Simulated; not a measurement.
Entries from a set of simulations; values are calculated unless marked as measured.

```json
{"subject": "The silicene monolayer under a gate", "lattice_ang": [[3.8478, 0.0, 0.0], [-1.9239, 3.3323, 0.0], [0.0, 0.0, 30.9719]], "atoms": [["Si", 0.6667, 0.3333, 0.4924], ["Si", 0.3333, 0.6667, 0.5076]], "method": "plane-wave DFT, PBE-D3(BJ), built-in PAW (and 1 further level or step)", "program": "unnamed code", "settings_of_one_run": "cutoff 420 eV, 72×72×1 k-mesh, Fermi-Dirac occupations, smearing width 0.02585 eV, 1 layers, stack silicene monolayer, gates one, above, added electrons 0, PAW set soft 2, distance from the layer to a gate 5 Å", "cost": "15 runs, 22 min in all on 4 threads of Arm Neoverse N1, shared host (the runs of this entry)", "results": {"gap_with_uncharged_gates": "none", "gate_voltage_at_10x1e13_holes_per_cm2": "-7.24 V", "fermi_level_shift_at_10x1e13_holes_per_cm2": "-0.61 eV", "gate_voltage_at_10x1e13_electrons_per_cm2": "+6.77 V", "fermi_level_shift_at_10x1e13_electrons_per_cm2": "+0.52 eV", "total_capacitance_near_8x1e13_holes_per_cm2": "2.27 µF/cm²", "mean_quantum_capacitance_near_8x1e13_holes_per_cm2": "49 µF/cm²"}}
```

[Logs are printed without paths, hosts, clocks, repeated set-up lines and the standing remarks that a program may print on its own settings, such as how far it seeks lower states.]

[Hosts, paths, dates, database ids (printed as entryN), source tags and the programs' standing remarks are cut or masked in the printed files.]

[Maps of the electrostatic potential energy from the program leave out the sawtooth potential of an applied field or a dipole correction, so their vacuum need not be flat; planar profiles and work functions include it.]
